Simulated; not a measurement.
# Calculated records

```
Simulated STM of Fe monolayer on Os(0001), started antiferromagnetic
1.0
     5.48000    0.00000    0.00000
     1.37000    2.37291    0.00000
     0.00000    0.00000   25.54476
Os Fe
8 2
Direct
  0.00000 0.00000 0.33275
  0.50000 0.00000 0.33275
  0.33333 0.66667 0.41743
  0.83333 0.66667 0.41743
  0.00018 0.99982 0.50244
  0.50018 0.99982 0.50244
  0.33224 0.66776 0.58830
  0.83224 0.66776 0.58830
  0.99798 0.00202 0.66617
  0.49798 0.00202 0.66617
# method: plane-wave DFT, PBE, built-in PAW; Tersoff-Hamann images (and 1 further level or step)
# program: unnamed code
# settings of one run: cutoff 420 eV, 12×24×1 k-mesh, Fermi-Dirac occupations, smearing width 0.05 eV, collinear spin, surface Fe monolayer on Os(0001), started antiferromagnetic, biases (-0.05, -0.4, -1.2, 0.05, 0.4, 1.2) V, heights (3.5) Å, PAW set soft 2, starting moments 0 0 0 0 0 0 0 0 3 -3 μB
# cost: 4 runs, 12 min in all on 4 threads of Intel Xeon Platinum 8375C at 2.90GHz (Ice Lake), shared host (the runs of this entry)
# notes: The run is spin-polarised, with a total moment of 0.00 μB a cell (absolute 5.94). The program’s warnings: published levels not confirmed and xc potential rough in thin density. Windows of 0.1 eV or less hold few states of the mesh, so their images are sensitive to sampling. The in-plane cell was held at the value typed in, not relaxed. Spin-orbit coupling is left out, which matters for the bands of elements this heavy.
# work function: 4.69 eV
# filled states, sample bias -0.05 V, setpoint the mean density at 3.5 Å: corrugation 0.055 Å, highest 1.6 Å off the nearest upper atom (Fe)
# filled states, sample bias -0.4 V, setpoint the mean density at 3.5 Å: corrugation 0.0074 Å, too flat to name a site
# filled states, sample bias -1.2 V, setpoint the mean density at 3.5 Å: corrugation 0.0060 Å, too flat to name a site
# empty states, sample bias +0.05 V, setpoint the mean density at 3.5 Å: corrugation 0.084 Å, highest over Os
# empty states, sample bias +0.4 V, setpoint the mean density at 3.5 Å: corrugation 0.016 Å, highest over Os
# empty states, sample bias +1.2 V, setpoint the mean density at 3.5 Å: corrugation 0.015 Å, highest over Fe
```

[Logs are printed without paths, hosts, clocks, repeated set-up lines and the standing remarks that a program may print on its own settings, such as how far it seeks lower states.]

[Hosts, paths, dates, database ids (printed as entryN), source tags and the programs' standing remarks are cut or masked in the printed files.]
